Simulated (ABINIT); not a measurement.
# Calculated records

**Li3Ta (Pm-3m): zone-centre phonons**

The structure is cubic, space group Pm-3m (No. 221). The conventional cell has a = 4.074 Å, b = 4.074 Å, c = 4.074 Å, α = 90.00°, β = 90.00°, γ = 90.00°. Ta has 12 Li at 2.88 Å nearest. Nearest to Li lie 4 Ta at 2.88 Å and 8 Li at 2.88 Å. Farther neighbours are not listed.

```xyz
4
Lattice="4.0743 0.0000 0.0000 0.0000 4.0743 0.0000 0.0000 0.0000 4.0743" Properties=species:S:1:pos:R:3 pbc="T T T"
Ta    0.0000    0.0000    0.0000
Li    0.0000    2.0372    2.0372
Li    2.0372    0.0000    2.0372
Li    2.0372    2.0372    0.0000
```

```yaml
method: DFT PBE, scalar-relativistic, plane waves, PseudoDojo norm-conserving pseudopotentials
program: ABINIT 10.8.3
settings_of_one_run: cutoff 33 Ha, 6×6×6 k-mesh, nonlocal form spherical harmonics, fermi-dirac occupations, smearing width 0.01 Ha, q point (0, 0, 0), tolvrs 1.00e-10
notes: The structure was built from a prototype and need not be the compound’s stable phase. Spin-orbit coupling is left out, which can matter for the heavy elements here. In a metal the frequencies hang on the k mesh and the smearing, most of all near Kohn anomalies.
space_group_after_relaxation: Pm-3m
volume_per_atom: 16.9 Å³
highest_optical_zone_centre_mode_no_lo_to_term: 405.8 cm⁻¹
lowest_optical_zone_centre_mode: 195.3 cm⁻¹
imaginary_optical_modes_at_the_zone_centre_no_q_mesh_in_this_session: none
```

At the PBE level the optical modes of Li3Ta (Pm-3m) at the zone centre run from 195 to 406 cm⁻¹. These are harmonic frequencies: anharmonic shifts and widths and the lattice's thermal expansion are left out.

Measured cost of this study's runs, whether or not they are used above (ABINIT, PBE, Li3Ta, 4 atoms), on shared hosts:

| run | k-mesh | cutoff | hardware | runs | wall time |
| --- | --- | --- | --- | --- | --- |
| single point | 4×4×4 | 33 Ha | 4 MPI ranks of Arm Neoverse V2 | 1 | 9.6 s |
| relax cell and atoms | 4×4×4 | 33 Ha | 4 MPI ranks of Arm Neoverse V2 | 2 | 10 to 46 s each |
| relax cell and atoms | 6×6×6 | 41 Ha | 4 MPI ranks of Arm Neoverse V2 | 1 | 63 s |
| single point | 6×6×6 | 33 Ha | 4 MPI ranks of Arm Neoverse V2 | 1 | 13 s |
| zone-centre linear response | 6×6×6 | 33 Ha | 4 MPI ranks of Arm Neoverse V2 | 1 | 71 s |
| zone-centre analysis | 6×6×6 | 33 Ha | 1 thread of Arm Neoverse V2 | 1 | 0.49 s |

Each time is that of one step. Some steps read the files of earlier runs, which need not all be listed here.

[Host names and launcher messages were left out of these logs when they were recorded.]

[Logs are printed without paths, hosts, clocks, repeated set-up lines and the standing remarks that a program may print on its own settings, such as how far it seeks lower states.]

[Hosts, paths, dates, database ids (printed as entryN), source tags and the programs' standing remarks are cut or masked in the printed files.]
